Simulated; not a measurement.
# KTaO3 (Pm-3m): thermal expansion from first principles

Aim: the lattice, expansion, heat capacity and bulk modulus of KTaO3 as it warms.

Method: DFT LDA, scalar-relativistic, plane waves, PAW; PAW set soft_1.

**1. Starting point**

The structure is cubic, space group Pm-3m (No. 221). Conventional cell: a = 3.988 Å, b = 3.988 Å, c = 3.988 Å, α = 90.00°, β = 90.00°, γ = 90.00°. Nearest to K lie 12 O at 2.82 Å. Ta has 6 O at 1.99 Å nearest. Nearest to O lie 2 Ta at 1.99 Å and 4 K at 2.82 Å. Farther neighbours and most contacts between anions are not listed.

**2. Probe on a coarse mesh**

A cheap single point shows whether the cell is a metal or an insulator and how far it is from rest; that sets the k-mesh and the occupations of what follows.

The input, input.yaml:

```yaml
crystal:
  lattice:
    - [3.9883, 0.0, 0.0]
    - [0.0, 3.9883, 0.0]
    - [0.0, 0.0, 3.9883]
  atoms:
    - { symbol: K, position: [0.5, 0.5, 0.5] }
    - { symbol: Ta, position: [0.0, 0.0, 0.0] }
    - { symbol: O, position: [0.5, 0.0, 0.0] }
    - { symbol: O, position: [0.0, 0.5, 0.0] }
    - { symbol: O, position: [0.0, 0.0, 0.5] }
kpoints:
  mp_grid: { grid: [4, 4, 4] }
hamiltonian:
  xc: lda
  pseudopotentials: { kind: paw, paw: { folder: soft_1 }, xc_functional: pbe }
scf:
  occupations: { method: gaussian, width: 0.1 }
  lower_state_search: "off"
output:
  forces: true
  stress: true
  eigenvalues: true
```

Launch:

```
$ dft run input.yaml --threads 18 --pin off --max-ram 92160MiB --backend cuda --events-out ev --progress --plain --runs-dir out
```

Numbers of over 12 decimals in the logs are rounded to 6 here.

The program printed:

```text
Engine: dft, aarch64-unknown-linux-gnu
Pseudopotentials: kind: paw
Pseudopotential: K, paw, valence charge 9, recommended cutoff 420 eV (normal), soft_1/K.paw
Pseudopotential: Ta, paw, valence charge 13, recommended cutoff 420 eV (normal), soft_1/Ta.paw
Pseudopotential: O, paw, valence charge 6, recommended cutoff 420 eV (normal), soft_1/O.paw
Functional definition: SPW92
  exchange = slater_x
  correlation = pw_c
device memory: the entry about to start is reckoned to put 0.8 GiB on a device that reports 182.5 GiB free
GPU FFT provider: cuFFT
GPU libraries: cuBLAS 13.8.1, cuFFT 12.4.0, cuSOLVER 12.3.2
GPU matrix products: emulated (plane waves: as basis.precision tells), large ones in fixed point in workspaces of 1.00 GiB
Crystal: 5 atoms, lattice volume = 63.440 Å³
Basis set: ecut = 420 eV, 1237 PW (Γ)
Bands: 25, of which v1, the nominal top of the filled ones, is band 20 counted from 1 (19 counted from 0)
Symmetry: 48 space group operations
Space group: Pm-3m (ITA 221), of the structure as read, at distance tolerance 4.0e-5 Å
k-points: 10 of 64
Non-local potential: K, projectors of the file, l = 0: 3, l = 1: 2, l = 2: 2
Non-local potential: Ta, projectors of the file, l = 0: 3, l = 1: 2, l = 2: 2, l = 3: 1
Non-local potential: O, projectors of the file, l = 0: 2, l = 1: 2, l = 2: 1
PAW form: soft (Blöchl's): semilocal exchange-correlation on the pseudo side does not see the compensation charge
PAW frozen core: K, regenerated for the run's functional, and the local potential with it (the file was generated under x = pbe(κ = 0.804, μ = 0.219515), c = pbe(β = 0.066725))
PAW frozen core: Ta, regenerated for the run's functional, and the local potential with it (the file was generated under x = pbe(κ = 0.804, μ = 0.219515), c = pbe(β = 0.066725))
PAW frozen core: O, regenerated for the run's functional, and the local potential with it (the file was generated under x = pbe(κ = 0.804, μ = 0.219515), c = pbe(β = 0.066725))
PAW one-centre angular grid: K, 110 points (default); XC on 64 Gauss nodes
PAW one-centre angular grid: Ta, 590 points (default); XC on 64 Gauss nodes
PAW one-centre angular grid: O, 110 points (default); XC on 64 Gauss nodes
Initial density: superposition of atomic densities (chi_scale 0.1, normalization cell, long waves kept (reshape's long-wave potential 0.00 eV rms))
Initial wavefunctions: pseudopotential atomic-orbital guess
GPU buffer pool allocated for 19683 grid points (all kernels)
GPU transforms: local potential and band sums: pruned to the plane-wave sphere, on 27×27×27
Functional: x = slater, c = lda
SCF iter   1: F=—  HF=-12852.301303 eV  |F-HF|=—  |Δ(HF+E_count)|=         —  Δρ=5.46e-2  dr2=1.69e0  ethr=3.10e-3  ⟨swp⟩=5.9  Hψ=1188  notcnv=0
preconditioner: auto → Resta (q_TF=auto, 2.526 Å⁻¹)  ε∞=4.5  [insulator: Δε(μ)=2.419 eV  Ē_g=13.573 eV  σ=0.100 eV  W_gap=1.00  n_scr=18 (ndim 8)  ℏωp=25.5 eV  f_vac=0.000  D(μ)=0.00/eV (n_scr^D=0)  ε∞_Penn≈4.5]
SCF iter   2: F=—  HF=-12851.902490 eV  |F-HF|=—  |Δ(HF+E_count)|=   3.99e-1  Δρ=2.79e-2  dr2=4.60e-1  ethr=3.10e-3  ⟨swp⟩=2.2  Hψ=470  notcnv=0  defer=10
SCF iter   3: F=—  HF=-12851.769374 eV  |F-HF|=—  |Δ(HF+E_count)|=   1.33e-1  Δρ=5.09e-3  dr2=1.55e-2  ethr=1.15e-3  ⟨swp⟩=2.8  Hψ=447  notcnv=0  defer=10
SCF iter   4: F=—  HF=-12851.766793 eV  |F-HF|=—  |Δ(HF+E_count)|=   2.58e-3  Δρ=3.57e-3  dr2=7.02e-3  ethr=3.88e-5  ⟨swp⟩=2.0  Hψ=386  notcnv=0  defer=10
SCF iter   5: F=—  HF=-12851.765309 eV  |F-HF|=—  |Δ(HF+E_count)|=   1.48e-3  Δρ=8.67e-4  dr2=3.08e-4  ethr=1.76e-5  ⟨swp⟩=2.0  Hψ=383  notcnv=0  defer=10
SCF iter   6: F=—  HF=-12851.765226 eV  |F-HF|=—  |Δ(HF+E_count)|=   8.28e-5  Δρ=9.60e-5  dr2=5.43e-6  ethr=7.71e-7  ⟨swp⟩=2.6  Hψ=409  notcnv=0  defer=10
SCF iter   7: F=—  HF=-12851.765376 eV  |F-HF|=—  |Δ(HF+E_count)|=   1.50e-4  Δρ=1.53e-5  dr2=1.19e-7  ethr=1.36e-8  ⟨swp⟩=2.0  Hψ=341  notcnv=0  defer=10
SCF iter   8: F=-12851.765376 eV  HF=-12851.765376 eV  |F-HF|=9.09e-12  |Δ(HF+E_count)|=   2.95e-8  Δρ=1.64e-6  dr2=1.46e-9  ethr=2.50e-10  ⟨swp⟩=10.6  Hψ=1136  notcnv=0
SCF 1 converged in 8 iterations: F = -12851.765376 eV  dr2 = 1.46e-9
  greatest PAW one-centre occupation: 0.999 electrons in one spin orbital (limit 2), on the Ta atom at site 1 (counted from 0), in its partial waves of l = 0
SCF converged after 8 iterations
Free energy (F): -12851.765376 eV
Harris-Foulkes:  -12851.765376 eV  (|F-HF|=9.09e-12)
Internal energy: -12851.765376 eV  (E = F + TS)
E sigma→0 (E₀):  -12851.765376 eV
Fermi energy:    9.374505 eV
--- Per-component energies (eV) ---
  E_band       = -266.241786
  E_kinetic    = 1144.989425
  E_local      = -2220.026004  (includes V_loc(G=0)·N_el)
  E_nonlocal   = 174.644052
  E_hartree    = 787.267264
  E_xc         = -661.859380
  E_vxc        = -668.311034  (∫ρ·V_xc dr)
  E_paw        = -9256.253200  (= ΣΔE_a)
  E_vpaw       = -272.076286  (= ΣTr[D̂ρ^β])
  E_aug_tail   = 0.002586  (compensation charges beyond the density's cutoff)
  E_ewald      = -2821.337382
  E_core_change = 0.807262  (= ΣΔE_core)
  E_smearing   = -0.000000  (= −TS)
  E_closure    = 0.000000  (closes the sum)
  Σ components = -12851.765376   (vs F -12851.765376, Δ=0.00e0)
--- Forces (eV/Å), atoms counted from 1 ---
  atom   1  K     -0.00000000    -0.00000000    -0.00000000
  atom   2  Ta     0.00000000     0.00000000    -0.00000000
  atom   3  O     -0.00000000    -0.00000000     0.00000000
  atom   4  O     -0.00000000     0.00000000    -0.00000000
  atom   5  O     -0.00000000     0.00000000    -0.00000000
  max |Σ_I F_I| component: 8.23e-25 eV/Å
--- Stress (GPa, compression-positive) ---
       -5.703550       0.000000       0.000000
        0.000000      -5.703550       0.000000
        0.000000       0.000000      -5.703550
  P = ⅓ Tr σ = -5.7036 GPa (-57.036 kbar)
--- Band table (eV; the first three rows and the last of 10) ---
  k-point 0: bands = [... 16 lower, 7.2668, 7.7126, 7.7126, 7.7126, 10.4053, 10.4053, 10.4053, 14.7157, ... 1 higher]
  k-point 1: bands = [... 16 lower, 6.6451, 7.0139, 7.5501, 7.5501, 10.4852, 11.9290, 11.9290, 15.1733, ... 1 higher]
  k-point 2: bands = [... 16 lower, 6.1605, 6.7826, 7.4842, 7.4842, 10.5688, 13.3009, 13.3009, 15.1892, ... 1 higher]
  k-point 9: bands = [... 16 lower, 4.4046, 8.3436, 8.3436, 8.3436, 14.7608, 14.7608, 14.7608, 17.0699, ... 1 higher]
```

Run time: 1.2 s. Hardware: 1 × NVIDIA GB200 with 18 threads of Arm Neoverse V2, shared host; peak memory 1.1 GiB; 2 s of CPU time.

A gap read on the k-mesh alone can miss the band edges.

This step gave:

| Item | Value |
| --- | --- |
| pressure | -5.704 GPa |
| gap on the k-mesh | 2.062 eV |
| volume per atom | 12.69 Å³/atom |

The start is under -5.7 GPa at this level and looks like an insulator or semiconductor on this mesh.

**3. Relaxation**

Phonons are second derivatives about a minimum, so cell and atoms are relaxed first, inside the symmetry of the start.

input.yaml, the sections that differ from step 2:

```yaml
kpoints:
  mp_grid: { grid: [8, 8, 8] }
scf:
  occupations: { method: gaussian, width: 0.02 }
  lower_state_search: "off"
relax:
  adjacent_minimum: "off"
  f_tol: 0.005
  max_steps: 80
  cell: { stress_tol: 0.05 }
# crystal, hamiltonian, output: as in step 2
```

The program printed:

```text
[...]
Crystal: 5 atoms, lattice volume = 63.440 Å³
Basis set: ecut = 420 eV, 1237 PW (Γ)
Bands: 25, of which v1, the nominal top of the filled ones, is band 20 counted from 1 (19 counted from 0)
Symmetry: 48 space group operations
[...]
k-points: 35 of 512
[...]
SCF iter   1: F=—  HF=-12852.321888 eV  |F-HF|=—  |Δ(HF+E_count)|=         —  Δρ=5.45e-2  dr2=1.68e0  ethr=3.10e-3  ⟨swp⟩=7.1  Hψ=4429  notcnv=0
[...]
SCF iter   2: F=—  HF=-12851.926142 eV  |F-HF|=—  |Δ(HF+E_count)|=   3.96e-1  Δρ=2.77e-2  dr2=4.58e-1  ethr=3.10e-3  ⟨swp⟩=2.2  Hψ=1678  notcnv=0  defer=35
[...]
SCF iter   8: F=-12851.790540 eV  HF=-12851.790540 eV  |F-HF|=3.02e-10  |Δ(HF+E_count)|=   6.48e-9  Δρ=1.83e-6  dr2=1.87e-9  ethr=2.50e-10  ⟨swp⟩=10.2  Hψ=4196  notcnv=0
SCF 1 converged in 8 iterations: F = -12851.790540 eV  dr2 = 1.87e-9
[...]
relax step   1: F+E_penalty+E_count = -12851.79053982 eV  Δ(F+E_penalty+E_count) = +0.000e0 eV  max|allowed force component| = 1.274e-25 eV/Å  Δτ_max = 0.0000 Å  P = -5.746 GPa  Ω = 63.440 Å³  (8 SCF iters, dr2 threshold 1.00e-7 eV, accepted)
[...]
Crystal: 5 atoms, lattice volume = 61.285 Å³
Basis set: ecut = 420 eV, 1213 PW (Γ)
[...]
iter 1 solved again at ethr=3.18e-5 eV; its pass at ethr=3.10e-3 eV (dr2=1.27e-2 eV) is discarded
[...]
SCF iter   2: F=—  HF=-12851.826676 eV  |F-HF|=—  |Δ(HF+E_count)|=   3.77e-3  Δρ=1.68e-3  dr2=1.90e-3  ethr=3.18e-5  ⟨swp⟩=2.2  Hψ=1543  notcnv=0
[...]
SCF iter   5: F=-12851.826038 eV  HF=-12851.826038 eV  |F-HF|=1.20e-8  |Δ(HF+E_count)|=   3.35e-7  Δρ=1.83e-5  dr2=2.25e-7  ethr=1.25e-9  ⟨swp⟩=5.3  Hψ=4812  notcnv=0
SCF 2 converged in 5 iterations: F = -12851.826038 eV  dr2 = 2.25e-7
[...]
SCF 3 converged in 5 iterations: F = -12851.826900 eV  dr2 = 1.40e-8
[...]
SCF 4 converged in 4 iterations: F = -12851.826962 eV  dr2 = 6.64e-10
[...]
SCF 5 converged in 5 iterations: F = -12851.822708 eV  dr2 = 2.95e-11
[...]
SCF 6 converged in 4 iterations: F = -12851.822826 eV  dr2 = 3.87e-9
[...]
SCF iter   3: F=-12851.822826 eV  HF=-12851.822826 eV  |F-HF|=2.18e-11  |Δ(HF+E_count)|=  6.55e-11  Δρ=2.46e-7  dr2=3.74e-11  ethr=1.00e-12  ⟨swp⟩=3.6  Hψ=4520  notcnv=0
SCF 7 converged in 3 iterations: F = -12851.822826 eV  dr2 = 3.74e-11
relax step   7: F+E_penalty+E_count = -12851.82282585 eV  Δ(F+E_penalty+E_count) = +2.256e-10 eV  max|allowed force component| = 1.059e-27 eV/Å  Δτ_max = 0.0000 Å  P = -0.002 GPa  Ω = 61.693 Å³  stress off target by 1.65e-3 GPa  SCF on the basis re-selected at this cell (its energy is not comparable with the rows above)  (3 SCF iters)
basis re-selected at this cell: Δ(F+E_penalty+E_count) = +2.256e-10 eV, ΔP = -0.001 GPa vs the last step (what re-selecting the basis moved, of the pressure what is left beyond the Pulay correction that the steps carried, after the strain that the cell walked since its last selection, with what the two solves' SCF thresholds leave and, on support functions, any second-order correction that the steps lacked; it is no  [...]
SCF converged after 3 iterations
Free energy (F): -12851.822826 eV
[...]
Internal energy: -12851.822826 eV  (E = F + TS)
E sigma→0 (E₀):  -12851.822826 eV
Fermi energy:    9.794222 eV
[...]
--- Stress (GPa, compression-positive) ---
       -0.001650       0.000000       0.000000
        0.000000      -0.001650       0.000000
        0.000000       0.000000      -0.001650
  P = ⅓ Tr σ = -0.0017 GPa (-0.017 kbar)
--- Band table (eV; the first three rows and the last of 35) ---
  k-point 0: bands = [... 16 lower, 7.6053, 8.1114, 8.1114, 8.1114, 10.8631, 10.8631, 10.8631, 15.3260, ... 1 higher]
  k-point 1: bands = [... 16 lower, 7.5239, 7.6382, 8.0255, 8.0255, 10.8881, 11.3773, 11.3773, 15.6116, ... 1 higher]
  k-point 2: bands = [... 16 lower, 6.9904, 7.3379, 7.9420, 7.9420, 10.9498, 12.4449, 12.4449, 15.9098, ... 1 higher]
  k-point 34: bands = [... 16 lower, 4.7068, 8.7253, 8.7253, 8.7253, 15.4137, 15.4137, 15.4137, 17.5379, ... 1 higher]
--- Relaxed structure (5 steps of the walk, 5 accepted, 2 SCFs on fresh bases) ---
  F+E_penalty+E_count = -12851.82282585 eV   max|allowed force component| = 1.059e-27 eV/Å   (the final SCF, on the basis selected at the relaxed cell)
  cell:  # Å, volume = 61.6934 Å³
    - [3.951357, 0, 0]
    - [0, 3.951357, 0.0]
    - [0, 0.0, 3.951357]
  atoms:
    - { symbol: K, position: [0.500000, 0.500000, 0.500000] }
    - { symbol: Ta, position: [0, 0, 0] }
    - { symbol: O, position: [0.500000, 0, 0] }
    - { symbol: O, position: [0, 0.500000, 0] }
    - { symbol: O, position: [0, 0, 0.500000] }
```

It took 3.7 s on 1 × NVIDIA GB200 with 18 threads; peak memory 1.1 GiB.

Relaxation path:

| step | energy less that of the first step (eV) | largest force component (eV/Å) | pressure (GPa) | volume (Å³) |
| --- | --- | --- | --- | --- |
| 1 | 0.0000 | 0.0000 | -5.75 | 63.44 |
| 2 | -0.0355 | 0.0000 | 1.63 | 61.29 |
| 3 | -0.0364 | 0.0000 | -0.07 | 61.75 |
| 4 | -0.0364 | 0.0000 | 0.00 | 61.73 |
| 5 | -0.0322 | 0.0000 | -0.13 | 61.73 |
| 6 | -0.0323 | 0.0000 | 0.00 | 61.69 |
| 7* | -0.0323 | 0.0000 | 0.00 | 61.69 |

Relaxation steps marked * repeat the geometry before them on a plane-wave basis chosen anew for their cell, so energy and pressure can jump there. The log counts 2 steps on a newly chosen plane-wave basis, not all of them marked here; energy and pressure can jump at such steps.

The run keeps the 48 symmetry operations that it works with, so distortions that break them were not tested.

| conventional cell, symmetrised | before | after | change |
| --- | --- | --- | --- |
| a (Å) | 3.988 | 3.951 | -0.9 % |
| b (Å) | 3.988 | 3.951 | -0.9 % |
| c (Å) | 3.988 | 3.951 | -0.9 % |
| volume (Å³/atom) | 12.69 | 12.34 | -2.8 % |

Final coordinates:

```xyz
5
Lattice="3.9514 0.0000 0.0000 0.0000 3.9514 0.0000 0.0000 0.0000 3.9514" Properties=species:S:1:pos:R:3 pbc="T T T"
K     1.9757    1.9757    1.9757
Ta    0.0000    0.0000    0.0000
O     1.9757    0.0000    0.0000
O     0.0000    1.9757    0.0000
O     0.0000    0.0000    1.9757
```

Numbers from this step:

- pressure: -0.001650 GPa
- gap on the k-mesh: 2.138 eV
- volume per atom: 12.34 Å³/atom

The relaxation ends with a pressure of 0.00 GPa.

**4. Relaxing to small residual forces and stress**

The thresholds are tightened for a last relaxation ahead of the phonons, and where mesh or smearing change with them the cell follows.

input.yaml, the sections that differ from step 3:

```yaml
crystal:
  lattice:
    - [3.9513565341, 0.0, 0.0]
    - [0.0, 3.9513565341, 0.0]
    - [0.0, 0.0, 3.9513565341]
  atoms:
    - { symbol: K, position: [0.5, 0.5, 0.5] }
    - { symbol: Ta, position: [0.0, 0.0, 0.0] }
    - { symbol: O, position: [0.5, 0.0, 0.0] }
    - { symbol: O, position: [0.0, 0.5, 0.0] }
    - { symbol: O, position: [0.0, 0.0, 0.5] }
scf:
  occupations: { method: fixed }
  lower_state_search: "off"
relax:
  adjacent_minimum: "off"
  f_tol: 0.001
  max_steps: 60
  cell: { stress_tol: 0.01 }
# kpoints, hamiltonian, output: as in step 3
```

The program printed:

```text
[...]
GPU FFT provider: cuFFT
GPU libraries: cuBLAS 13.8.1, cuFFT 12.4.0, cuSOLVER 12.3.2
[...]
Crystal: 5 atoms, lattice volume = 61.693 Å³
Basis set: ecut = 420 eV, 1213 PW (Γ)
Bands: 25, of which v1, the nominal top of the filled ones, is band 20 counted from 1 (19 counted from 0)
Symmetry: 48 space group operations
[...]
k-points: 35 of 512
[...]
--- Relaxed structure (1 steps of the walk, 1 accepted, 1 SCFs on fresh bases) ---
[...]
cell:  # Å, volume = 61.6934 Å³
    - [3.9513565341, 0.0, 0.0]
    - [0.0, 3.9513565341, 0.0]
    - [0.0, 0.0, 3.9513565341]
  atoms:
    - { symbol: K, position: [0.500000, 0.500000, 0.500000] }
    - { symbol: Ta, position: [0.0, 0.0, 0.0] }
    - { symbol: O, position: [0.500000, 0.0, 0.0] }
    - { symbol: O, position: [0.0, 0.500000, 0.0] }
    - { symbol: O, position: [0.0, 0.0, 0.500000] }
[key lines of the parts left out:]
SCF converged after 5 iterations
Free energy (F): -12851.822826 eV
Fermi energy:    8.725306 eV
P = ⅓ Tr σ = -0.0016 GPa (-0.016 kbar)
```

Run time: 1.7 s. Hardware: 1 × NVIDIA GB200 with 18 threads; peak memory 1.1 GiB.

Little changed from the start: no atom moved by 0.005 Å and no cell edge by 0.1 %.

This step gave:

- pressure: -0.001620 GPa

The residual pressure is -0.0016 GPa, small enough for phonons.

[end of part 1 of 2]

[Logs are printed without paths, hosts, clocks, repeated set-up lines and the standing remarks that a program may print on its own settings, such as how far it seeks lower states.]

[Hosts, paths, dates, database ids (printed as entryN), source tags and the programs' standing remarks are cut or masked in the printed files.]

[A step with changed settings may run another functional than the one named; its input shows which.]
